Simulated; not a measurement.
# Current across vacuum gaps: Au(111) / 4.0 Å vacuum / Au(111) and others

Wanted: the decay constant and apparent barrier from a series of gaps about Au(111) / 4.0 Å vacuum / Au(111).

Main program and level: unnamed code; plane-wave DFT, PBE, PAW files; density and current solved under bias between two reservoirs (Landauer), atoms on ideal sites.

### 1. The structure

The cell holds 22 atoms: 22 Au. Its edges and angles: a = 2.884 Å, b = 2.884 Å, c = 65.092 Å, α = 90.0°, β = 90.0°, γ = 120.0°. It derives from Au. Regions: left lead, 11 atoms (11 Au); right lead, 11 atoms (11 Au). Vacuum lies along c.

### 2. The sweep at 4.0 Å

The density is solved on a 8×8 mesh with one point along the slab's normal, since vacuum closes the cell; the transmission takes a finer 18×18 mesh, because tunnelling weighs small parts of the zone. The current is taken at 300 K, and the energy step of 0.036 eV resolves that Fermi function; the density is filled with the wider smearing of 0.1 eV, which the coarser mesh needs. The outer part of each lead acts as a reservoir.

The input, input.yaml:

```yaml
crystal:
  lattice:
    - [2.8837582304, 0.0, 0.0]
    - [-1.4418791152, 2.4974078859, 0.0]
    - [0.0, 0.0, 65.0915747065]
  atoms:
    - { symbol: Au, position: [0.0, 0.0, 0.1075407997] }
    - { symbol: Au, position: [0.3333333333, 0.6666666667, 0.1437141255] }
    - { symbol: Au, position: [0.6666666667, 0.3333333333, 0.1798874512] }
    - { symbol: Au, position: [0.0, 0.0, 0.216060777] }
    - { symbol: Au, position: [0.3333333333, 0.6666666667, 0.2522341027] }
    - { symbol: Au, position: [0.6666666667, 0.3333333333, 0.2884074285] }
    - { symbol: Au, position: [0.0, 0.0, 0.3245807542] }
    - { symbol: Au, position: [0.3333333333, 0.6666666667, 0.36075408] }
    - { symbol: Au, position: [0.6666666667, 0.3333333333, 0.3969274057] }
    - { symbol: Au, position: [0.0, 0.0, 0.4331007315] }
    - { symbol: Au, position: [0.3333333333, 0.6666666667, 0.4692740572] }
    - { symbol: Au, position: [0.0, 0.0, 0.5307259428] }
    - { symbol: Au, position: [0.3333333333, 0.6666666667, 0.5668992685] }
    - { symbol: Au, position: [0.6666666667, 0.3333333333, 0.6030725943] }
    - { symbol: Au, position: [0.0, 0.0, 0.63924592] }
    - { symbol: Au, position: [0.3333333333, 0.6666666667, 0.6754192458] }
    - { symbol: Au, position: [0.6666666667, 0.3333333333, 0.7115925715] }
    - { symbol: Au, position: [0.0, 0.0, 0.7477658973] }
    - { symbol: Au, position: [0.3333333333, 0.6666666667, 0.783939223] }
    - { symbol: Au, position: [0.6666666667, 0.3333333333, 0.8201125488] }
    - { symbol: Au, position: [0.0, 0.0, 0.8562858745] }
    - { symbol: Au, position: [0.3333333333, 0.6666666667, 0.8924592003] }
kpoints:
  mp_grid: { grid: [8, 8, 1] }
hamiltonian:
  xc: pbe
scf:
  occupations: { method: fermi_dirac, width: 0.1 }
  max_iter: 80
output:
  current_voltage:
    leads: [[4, 5], [15, 16]]
    bias: [0.4, 0.8]
    kmesh: [18, 18]
    de: 0.036
    electrode_ends: [10, 11]
  write_potential: true
  write_density: true
  volumetric_format: npy
  elf: true
```

Command:

```console
$ dft run input.yaml --threads 4 --pin off --max-ram 15360MiB --backend cpu --events-out ev --progress --plain --runs-dir out
```

Numbers of over 12 decimals in the logs are rounded to 6 here.

The log of the run:

```text
Engine: dft, aarch64-unknown-linux-gnu
Pseudopotentials: kind: paw
Pseudopotential: Au, paw, valence charge 19, recommended cutoff 420 eV (normal), Au.paw
Functional definition: PBE
  parameter kappa = 0.804
  parameter beta = 0.066725
  exchange = pbe_x(kappa = kappa, mu = beta*pi^2/3)
  correlation = pbe_c(beta = beta)
Crystal: 22 atoms, lattice volume = 468.784 Å³
Basis set: ecut = 420 eV, 9157 PW (Γ)
Bands: 251, of which v1, the nominal top of the filled ones, is band 209 counted from 1 (208 counted from 0)
Symmetry: 12 space group operations
Space group: P-3m1 (ITA 164), of the structure as read, at distance tolerance 7.8e-5 Å
k-points: 10 of 64
Non-local potential: Au, projectors of the file, l = 0: 3, l = 1: 2, l = 2: 2, l = 3: 1
PAW form: soft (Blöchl's): semilocal exchange-correlation on the pseudo side does not see the compensation charge
PAW one-centre angular grid: Au, 590 points (default); XC on 64 Gauss nodes
Initial density: superposition of atomic densities (neutral atoms: chi_scale 0, normalization atom), corrected by the library's trained network
Initial wavefunctions: pseudopotential atomic-orbital guess
Functional: x = pbe(κ = 0.804, μ = 0.219515), c = pbe(β = 0.066725)
SCF iter   1: F=—  HF=-289283.393707 eV  |F-HF|=—  |Δ(HF+E_count)|=         —  Δρ=3.69e-3  dr2=4.89e0  ethr=1.77e-3  ⟨swp⟩=6.0  Hψ=9143  notcnv=0  defer=166
preconditioner: auto → LDOS  [metal: Δε(μ)=0.095 eV  Ē_g=10.291 eV  σ=0.100 eV  W_gap=0.23  n_scr=168 (ndim 8)  ℏωp=26.7 eV  f_vac=0.186  D(μ)=9.25/eV (n_scr^D=38)  β→1.0]
SCF iter   2: F=—  HF=-289283.353169 eV  |F-HF|=—  |Δ(HF+E_count)|=   4.05e-2  Δρ=2.64e-3  dr2=1.79e-1  ethr=1.17e-3  ⟨swp⟩=1.7  Hψ=2924  notcnv=0  defer=203
SCF iter   3: F=—  HF=-289283.331731 eV  |F-HF|=—  |Δ(HF+E_count)|=   2.14e-2  Δρ=5.80e-4  dr2=7.34e-3  ethr=4.27e-5  ⟨swp⟩=2.3  Hψ=3491  notcnv=0  defer=206
SCF iter   4: F=—  HF=-289283.331100 eV  |F-HF|=—  |Δ(HF+E_count)|=   6.31e-4  Δρ=2.38e-4  dr2=7.05e-4  ethr=1.76e-6  ⟨swp⟩=2.6  Hψ=3547  notcnv=0  defer=206
SCF iter   5: F=—  HF=-289283.331010 eV  |F-HF|=—  |Δ(HF+E_count)|=   8.98e-5  Δρ=8.00e-5  dr2=1.08e-4  ethr=1.69e-7  ⟨swp⟩=2.8  Hψ=4093  notcnv=0  defer=206
SCF iter   6: F=—  HF=-289283.331068 eV  |F-HF|=—  |Δ(HF+E_count)|=   5.78e-5  Δρ=2.87e-5  dr2=1.36e-5  ethr=2.58e-8  ⟨swp⟩=2.3  Hψ=3520  notcnv=0  defer=206
SCF iter   7: F=—  HF=-289283.331329 eV  |F-HF|=—  |Δ(HF+E_count)|=   2.62e-4  Δρ=7.10e-6  dr2=4.57e-7  ethr=3.24e-9  ⟨swp⟩=2.0  Hψ=3536  notcnv=0  defer=205
SCF iter   8: F=-289283.331329 eV  HF=-289283.331329 eV  |F-HF|=2.97e-8  |Δ(HF+E_count)|=   8.67e-9  Δρ=2.51e-6  dr2=5.81e-8  ethr=2.39e-11  ⟨swp⟩=14.4  Hψ=11847  notcnv=0
SCF 1 converged in 8 iterations: F = -289283.331329 eV  dr2 = 5.81e-8
  greatest PAW one-centre occupation: 1.000 electrons in one spin orbital (limit 2), on the Au atom at site 18 (counted from 0), in its partial waves of l = 0
bias +0 V, iteration  1: dr2 9.24e-2 eV, mean Fermi level 15.4852 eV
bias +0 V, iteration  2: dr2 2.23e-3 eV, mean Fermi level 15.4772 eV
bias +0 V, iteration  3: dr2 3.30e-4 eV, mean Fermi level 15.4828 eV
bias +0 V, iteration  4: dr2 1.37e-5 eV, mean Fermi level 15.4818 eV
bias +0 V, iteration  5: dr2 9.04e-7 eV, mean Fermi level 15.4822 eV
bias +0 V, iteration  6: dr2 1.23e-7 eV, mean Fermi level 15.4823 eV
bias +0 V, iteration  7: dr2 9.75e-9 eV, mean Fermi level 15.4824 eV
bias +0.4 V, iteration  1: dr2 5.99e1 eV, mean Fermi level 15.4993 eV
bias +0.4 V, iteration  2: dr2 8.58e0 eV, mean Fermi level 15.4830 eV
bias +0.4 V, iteration  3: dr2 1.11e-1 eV, mean Fermi level 15.4839 eV
bias +0.4 V, iteration  4: dr2 4.65e-4 eV, mean Fermi level 15.4835 eV
bias +0.4 V, iteration  5: dr2 7.36e-5 eV, mean Fermi level 15.4831 eV
bias +0.4 V, iteration  6: dr2 5.68e-5 eV, mean Fermi level 15.4833 eV
bias +0.4 V, iteration  7: dr2 3.29e-6 eV, mean Fermi level 15.4832 eV
bias +0.4 V, iteration  8: dr2 2.16e-7 eV, mean Fermi level 15.4832 eV
bias +0.4 V, iteration  9: dr2 1.97e-8 eV, mean Fermi level 15.4832 eV
bias +0.8 V, iteration  1: dr2 5.34e-3 eV, mean Fermi level 15.4825 eV
bias +0.8 V, iteration  2: dr2 4.04e-4 eV, mean Fermi level 15.4811 eV
bias +0.8 V, iteration  3: dr2 1.20e-4 eV, mean Fermi level 15.4807 eV
bias +0.8 V, iteration  4: dr2 8.12e-6 eV, mean Fermi level 15.4809 eV
bias +0.8 V, iteration  5: dr2 5.41e-7 eV, mean Fermi level 15.4808 eV
bias +0.8 V, iteration  6: dr2 2.89e-8 eV, mean Fermi level 15.4807 eV
transmission: 105 of 1036 steps passed
transmission: 208 of 1036 steps passed
[...]
transmission: 1221 of 1221 steps passed
WARN: The output density's exchange-correlation potential varies sharply where the density is thin. Do not read a vacuum level from v_tot or v_xc, or from such a field of the output density. On a cell that repeats whose density bears no net charge and no dipole along the vacuum's axis use v_es (v_loc + v_h of the components); under efield.dipole_correction with no amplitude use v_es + v_field, which holds any externa [...]
SCF converged after 8 iterations
Free energy (F): -289283.331329 eV
Harris-Foulkes:  -289283.331329 eV  (|F-HF|=2.97e-8)
Internal energy: -289283.043477 eV  (E = F + TS)
E sigma→0 (E₀):  -289283.187403 eV
Entropy (-TS):   -0.287853 eV (-13.084 meV/atom)
Fermi energy:    15.472546 eV
--- Per-component energies (eV) ---
  E_band       = -6686.457460
  E_kinetic    = 13312.103645
  E_local      = -712913.079606  (includes V_loc(G=0)·N_el)
  E_nonlocal   = 1633.845600
  E_hartree    = 352646.553393
  E_xc         = -5017.895521
  E_vxc        = -6057.449494  (∫ρ·V_xc dr)
  E_paw        = -213548.568056  (= ΣΔE_a)
  E_vpaw       = -7954.931882  (= ΣTr[D̂ρ^β])
  E_aug_tail   = 0.032635  (compensation charges beyond the density's cutoff)
  E_ewald      = 274603.964434
  E_smearing   = -0.287853  (= −TS)
  E_closure    = 0.000000  (closes the sum)
  Σ components = -289283.331329   (vs F -289283.331329, Δ=0.00e0)
--- Band table (eV; the first three rows and the last of 10) ---
  k-point 0: bands = [... 205 lower, 13.2604, 13.2621, 13.2621, 13.4090, 13.4090, 13.4102, 13.4102, 13.4874, ... 38 higher]
  k-point 1: bands = [... 205 lower, 13.2802, 13.2826, 13.3300, 13.4335, 13.4352, 13.5172, 13.5177, 13.6902, ... 38 higher]
  k-point 2: bands = [... 205 lower, 13.4814, 13.4837, 13.5116, 13.5788, 13.5795, 14.0394, 14.1619, 14.7622, ... 38 higher]
  k-point 9: bands = [... 205 lower, 17.6013, 17.8297, 17.8469, 17.8991, 17.9232, 18.2345, 18.2759, 18.3212, ... 38 higher]
--- Current–voltage curve ---
  leads      : [4, 5] from 7.00 to 30.55 and [15, 16] from 34.55 to 58.09 Å, reservoirs outside 21.98 and 43.11
  electrodes : end at 30.55 and 34.55 Å
  density    : 266 bands, filled at a thermal energy of 1.000e-1 eV; current at 300 K
  bias (V)   current (A)   every other point   every other energy   edges, levels   drop (V)   electrons moved   misfit (meV)   iterations
        +0      0.0000e0            0.0000e0             0.0000e0        0.0000e0     +0.000            0.00e0           47.4   7
      +0.4     5.9071e-6           6.6589e-6            5.9072e-6      2.0795e-11     +0.354           7.06e-3           49.0   9
      +0.8     1.1078e-5           1.1872e-5            1.1078e-5      1.2470e-11     +0.706           1.33e-2           51.3   6
  At 0 V the conductance is 1.5244e-5 S, 2.1166e14 S/m².
```

The job ended after 6.7 min (4 threads of Arm Neoverse V1, shared host; peak memory 3.9 GiB; 23 min of CPU time).

Numbers from this step:

```
free energy                               : -289283.3313 eV
energy at zero smearing                   : -289283.1874 eV
Fermi energy                              : 15.47 eV
conductance at 0 V                        : 2.12e14 S/m²
conductance at 0 V per cell               : 0.1967 G₀
current at 0.4 V                          : 5.91e-6 A
voltage drop at 0.4 V                     : 0.3539 V
current at 0.8 V                          : 1.11e-5 A
voltage drop at 0.8 V                     : 0.7059 V
cell area                                 : 7.202 Å²
I/V at the lowest positive bias, per cell : 0.1906 G₀
```

Cell area 7.202 Å². Table of current through one cell, I by bias:

```
bias (V)  current through one cell, I (μA)
   0.000                                 0
   0.400                              5.91
   0.800                              11.1
```

Curves for up to five of the biases; the window between the two Fermi levels is ±V/2. Table of transmission per spin, zone mean by energy, zero at the mean Fermi level; read off at these points:

```
energy (eV)    0 V  0.4 V  0.8 V
     -0.684      -      -  0.151
     -0.648      -      -  0.151
     -0.576      -      -  0.155
     -0.540      -      -  0.158
     -0.504      -      -  0.161
     -0.432      -  0.172  0.167
     -0.396      -  0.174  0.170
     -0.360      -  0.176  0.172
     -0.324      -  0.178  0.174
     -0.252  0.183  0.181  0.178
     -0.216  0.185  0.183  0.180
     -0.180  0.187  0.185  0.181
     -0.108  0.190  0.189  0.182
     -0.072  0.192  0.191  0.174
     -0.036  0.194  0.193  0.175
      0.000  0.197  0.194  0.177
      0.036  0.199  0.196  0.179
      0.072  0.201  0.196  0.180
      0.108  0.204  0.186  0.182
      0.180  0.209  0.190  0.182
      0.216  0.212  0.193  0.175
      0.252  0.215  0.195  0.177
      0.324      -  0.198  0.182
      0.360      -  0.197  0.184
      0.396      -  0.189  0.186
      0.432      -  0.191  0.189
      0.504      -      -  0.194
      0.540      -      -  0.196
      0.576      -      -  0.199
      0.648      -      -  0.204
      0.684      -      -  0.206
```

Open channels of the leads at 0 V, zone mean against energy, zero at the Fermi level:

```
energy (eV)  channels left  channels right
     -0.288          0.769           0.769
     -0.252          0.806           0.806
     -0.216          0.806           0.806
     -0.180          0.806           0.806
     -0.144          0.806           0.806
     -0.108          0.806           0.806
     -0.072          0.806           0.806
     -0.036          0.806           0.806
      0.000          0.806           0.806
      0.036          0.806           0.806
      0.072          0.806           0.806
      0.108          0.806           0.806
      0.144          0.806           0.806
      0.180          0.806           0.806
      0.216          0.806           0.806
      0.252          0.806           0.806
      0.288          0.806           0.806
```

The Hartree potential energy less that at 0 V, planar mean by z:

```
z (Å)  0.4 V (eV)  0.8 V (eV)
    2      0.0671       0.138
    4       0.138       0.279
    6       0.192       0.384
    8       0.195       0.389
   10       0.196       0.390
   12       0.195       0.386
   14       0.192       0.380
   16       0.186       0.368
   18       0.177       0.349
   20       0.174       0.344
   22       0.174       0.346
   24       0.178       0.353
   26       0.183       0.363
   28       0.191       0.378
   30       0.170       0.338
   32      0.0991       0.206
   34      -0.162      -0.311
   36      -0.172      -0.333
   38      -0.175      -0.346
   40      -0.174      -0.349
   42      -0.179      -0.359
   44      -0.183      -0.369
   46      -0.181      -0.365
   48      -0.181      -0.363
   50      -0.185      -0.372
   52      -0.189      -0.381
   54      -0.193      -0.389
   56      -0.197      -0.397
   58      -0.195      -0.393
   60      -0.179      -0.354
   62      -0.114      -0.223
   64     -0.0428     -0.0814
```

Valence density in the ca plane at fractional y = 0.667, with atoms of Au within 0.2 Å of it. It is the smooth field of the valence electrons, not physical close to the nuclei.

Values in units of 1e0 e/Å³, 5 rows by 16 columns, each cell a mean:
```
0.4 1.2 0.7 0.2 0.3 0.3 1.4 0.4 1.1 0.8 0.2 0.3 0.1 0.0 0.0 0.0
0.3 0.7 0.5 0.5 1.0 0.3 0.8 0.3 0.7 0.5 0.5 1.0 0.1 0.0 0.0 0.0
0.1 0.2 0.2 3.1 6.8 0.4 0.3 0.2 0.2 0.2 2.5 7.3 0.5 0.0 0.0 0.0
0.1 0.2 0.2 4.1 8.9 0.5 0.2 0.1 0.2 0.2 3.3 9.6 0.6 0.0 0.0 0.0
0.2 0.5 0.4 1.1 2.3 0.3 0.6 0.3 0.5 0.4 0.9 2.4 0.2 0.0 0.0 0.0
```
Columns run along c (16.0 Å, from fractional 0.72 to 0.97 of the cell), rows up along a (2.9 Å). Atoms in or near the plane, at fractional coordinates: Au at (0.78, 0.33), Au at (0.89, 0.33).

ELF in the ca plane at fractional y = 0.667, with atoms of Au within 0.2 Å of it. It is the smooth field of the valence electrons, not physical close to the nuclei.

Values, 5 rows by 16 columns, each cell a mean:
```
0.24 0.37 0.31 0.20 0.21 0.22 0.41 0.25 0.35 0.33 0.19 0.23 0.15 0.04 0.00 0.00
0.22 0.31 0.26 0.26 0.33 0.22 0.33 0.22 0.30 0.27 0.25 0.34 0.20 0.05 0.01 0.00
0.15 0.19 0.20 0.43 0.58 0.24 0.21 0.15 0.19 0.20 0.41 0.59 0.31 0.09 0.01 0.00
0.13 0.18 0.20 0.46 0.63 0.25 0.20 0.14 0.17 0.19 0.44 0.64 0.33 0.09 0.01 0.00
0.20 0.27 0.24 0.32 0.42 0.22 0.28 0.20 0.26 0.24 0.30 0.44 0.24 0.06 0.01 0.00
```
Columns run along c (16.0 Å, from fractional 0.72 to 0.97 of the cell), rows up along a (2.9 Å). Atoms in or near the plane, at fractional coordinates: Au at (0.78, 0.33), Au at (0.89, 0.33).

Electrostatic potential energy in the ca plane at fractional y = 0.667, with atoms of Au within 0.2 Å of it. With pseudopotentials it is smooth inside the atoms' cores, unlike the true potential.

Values in eV, 5 rows by 16 columns, each cell a mean:
```
 13  -1   6  16  15  15  -5  12   0   4  16  15  19  20  21  21
 15   6  11  10   3  15   4  14   7   9  12   2  18  20  21  21
 18  16  16 -12 -29  12  15  18  16  16  -8 -30  12  20  21  21
 18  17  17 -15 -31  11  17  18  17  17 -11 -32  10  20  21  21
 16  11  13   3  -9  14   9  16  11  12   6 -11  16  20  21  21
```
Columns run along c (16.0 Å, from fractional 0.72 to 0.97 of the cell; values clipped at the 3rd and 97th percentile), rows up along a (2.9 Å). Atoms in or near the plane, at fractional coordinates: Au at (0.78, 0.33), Au at (0.89, 0.33).

I/V at 0.4 V is 0.1906 G0 per cell.

By hand: at 0.8 V the transmission averages 0.179 per spin between −V/2 and V/2, so I ≈ G0 T V = 7.748×10⁻⁵ S × 0.179 × 0.8 V = 1.1e-5 A, against 1.1e-5 A from the program's sum.

(Part 1 of 2 ends here.)

[Logs are printed without paths, hosts, clocks, repeated set-up lines and the standing remarks that a program may print on its own settings, such as how far it seeks lower states.]

[Hosts, paths, dates, database ids (printed as entryN), source tags and the programs' standing remarks are cut or masked in the printed files.]
